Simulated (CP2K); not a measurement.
Consider propanoic acid at its PBE geometry (Å).

```xyz
11

C    -1.2876    0.4571    0.1788
C    -0.2418   -0.3431   -0.6183
C     1.0407   -0.5021    0.1605
O     1.8172    0.6354    0.0956
O     1.3742   -1.4854    0.8024
H    -1.5127   -0.0359    1.1336
H    -2.2211    0.5338   -0.3931
H    -0.9306    1.4730    0.3897
H    -0.0226    0.1669   -1.5661
H    -0.6147   -1.3498   -0.8396
H     2.5990    0.4501    0.6566
```

Method: CP2K XAS_TDP, all-electron GAPW, PBEh(45%), aug-cc-pVDZ, TDA, GW2X-corrected core level, no relativity.

Question: Where do the C K-edge lines lie, and how strong are they?

Leading lines: C1 290.49 eV, C2 291.30 eV and C3 290.22 eV. The leading line of an atom is its first one with 35 % of the strongest within 2.5 eV of its lowest line over the strength cut. Core ionisation energies at this level: C2 292.73, C3 296.69 and C1 292.45 eV.

The first six lines of each atom with a strength over 0.0015:

| atom | energy (eV) | states | strength, one atom | above the computed threshold |
| --- | --- | --- | --- | --- |
| C1 (bonded to C and 3 H) | 290.49 | 1 | 0.0182 |  |
|  | 291.12 | 1 | 0.0162 |  |
|  | 291.19 | 1 | 0.0182 |  |
|  | 291.42 | 1 | 0.0039 |  |
|  | 291.98 | 1 | 0.0047 |  |
|  | 292.23 | 1 | 0.0059 |  |
| C2 (bonded to 2 C and 2 H) | 289.79 | 1 | 0.0017 |  |
|  | 290.78 | 1 | 0.0053 |  |
|  | 291.30 | 1 | 0.0229 |  |
|  | 291.58 | 1 | 0.0075 |  |
|  | 291.77 | 1 | 0.0020 |  |
|  | 292.39 | 1 | 0.0054 |  |
| C3 (bonded to C and 2 O) | 290.22 | 1 | 0.0762 |  |
|  | 294.73 | 1 | 0.0024 |  |
|  | 296.48 | 1 | 0.0028 |  |
|  | 296.69 | 1 | 0.0130 |  |
|  | 296.91 | 1 | 0.0024 | yes |
|  | 297.02 | 1 | 0.0028 | yes |

Lines are vertical, at one geometry, with no vibrational structure. GW2X ionisation energies and lines can be off by 1 to 2 eV either way, and a good line position may hide errors that cancel. These values hold no scalar relativity, about 0.1 eV for C 1s. Rydberg lines, and the discretised continuum above threshold, depend on the basis and the box.

Cost of the run (CP2K, core-level spectrum, PBEh(45%), all-electron, C3H6O2, 11 atoms, basis aug-cc-pVDZ): 23 s of wall time on 2 threads of Arm Neoverse V2, shared host.

[Banner, clock and machine lines of the logs are left out without a mark of their own.]

[Logs are printed without paths, hosts, clocks, repeated set-up lines and the standing remarks that a program may print on its own settings, such as how far it seeks lower states.]

[Hosts, paths, dates, database ids (printed as entryN), source tags and the programs' standing remarks are cut or masked in the printed files.]
